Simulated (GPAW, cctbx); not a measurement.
# Reading charge transfer from structure factors

LiCu2AuF6, Fm-3m (no. 225), a = 8.0960 Å, b = 8.0960 Å, c = 8.0960 Å, α = 90.00°, β = 90.00°, γ = 90.00°.

```csv
atom,mult.,x,y,z
Au1,4,0,0,0
Cu1,8,1/4,3/4,3/4
F1,24,0,0,0.7372
Li1,4,1/2,0,0
```

The cell comes from substitution in a known structure type and wasn't matched to any measured phase.

Absolute values of the static structure factors of the conventional cell from DFT (PBE, GPAW) against free spherical atoms, in electrons:

```
hkl  d (Å)  free atoms  crystal
111  4.674      274.16   271.89
020  4.048      156.18   158.56
022  2.862      423.88   420.82
131  2.441      264.51   264.12
222  2.337       63.98    68.18
040  2.024      571.56   574.42
133  1.857      257.83   258.24
042  1.810      127.62   127.84
242  1.653      358.88   359.49
333  1.558      252.53   253.13
```

**Question.** Which way does charge move, and which reflections show it best?

Project each element's phase sum on the total phase. |F| rises if density moves to atoms that scatter in phase and falls if it moves to atoms that scatter against it; the rule is for low angles, since changes of shape take over beyond. Where all elements are in phase the terms compete, and the compactness of the donor's and the acceptor's density matters too.

| hkl | Au in phase | Cu in phase | F in phase | Li in phase | change (e) | (%) |
| --- | --- | --- | --- | --- | --- | --- |
| 111 | +4.0 | 0.0 | -1.9 | -4.0 | -2.27 | -0.8 |
| 020 | +4.0 | -8.0 | +8.1 | +4.0 | +2.38 | +1.5 |
| 022 | +4.0 | +8.0 | -7.8 | +4.0 | -3.06 | -0.7 |
| 131 | +4.0 | 0.0 | +0.6 | -4.0 | -0.39 | -0.1 |
| 222 | -4.0 | +8.0 | +23.7 | -4.0 | +4.19 | +6.6 |
| 040 | +4.0 | +8.0 | +23.6 | +4.0 | +2.85 | +0.5 |
| 133 | +4.0 | 0.0 | +3.2 | -4.0 | +0.42 | +0.2 |
| 042 | +4.0 | -8.0 | +7.7 | +4.0 | +0.21 | +0.2 |

Low-angle reflections that set elements apart and change by more than 0.05 e: 111, 020, 022, 131, 222, 133 and 042. The signs fit a gain of density on F and a loss on Au and Cu, apart from 133. The best witness is 222, +6.6 %, where F enters with +23.7. The real-space density agrees: Voronoi charges Au +0.51, Cu +0.47, F -0.24, Li 0.00 e. The shortest bond, F–Li, has Δρ = +0.03 e/Å³ at its midpoint, low for a shared bond; with the charge transfer this is a polar contact. Limits: no Hubbard U on Cu.

Wall times of the underlying runs (LiCu2AuF6), on shared hosts:

| program | run | level | atoms | k-mesh | cutoff | hardware | wall time |
| --- | --- | --- | --- | --- | --- | --- | --- |
| GPAW | relaxation | PBE | 10 | 3×3×3 | 900 eV | 4 MPI ranks of Intel Xeon Platinum 8488C (Sapphire Rapids) | 2.6 min |
| GPAW | SCF and density | PBE | 10 | 4×4×4 | 550 eV | 4 MPI ranks of Intel Xeon Platinum 8488C (Sapphire Rapids) | 19 s |
| cctbx | structure factors | – | – | – | – | 1 thread of Intel Xeon Platinum 8488C (Sapphire Rapids) | 0.34 s |

Each time is that of one step. Some steps read the files of earlier runs, which need not all be listed here.

[Outputs are excerpts: Python notices, other lines and further rows are left out; steps that failed or that the build refused (PBEsol, TPSS) are not shown.]

[Logs are printed without paths, hosts, clocks, repeated set-up lines and the standing remarks that a program may print on its own settings, such as how far it seeks lower states.]
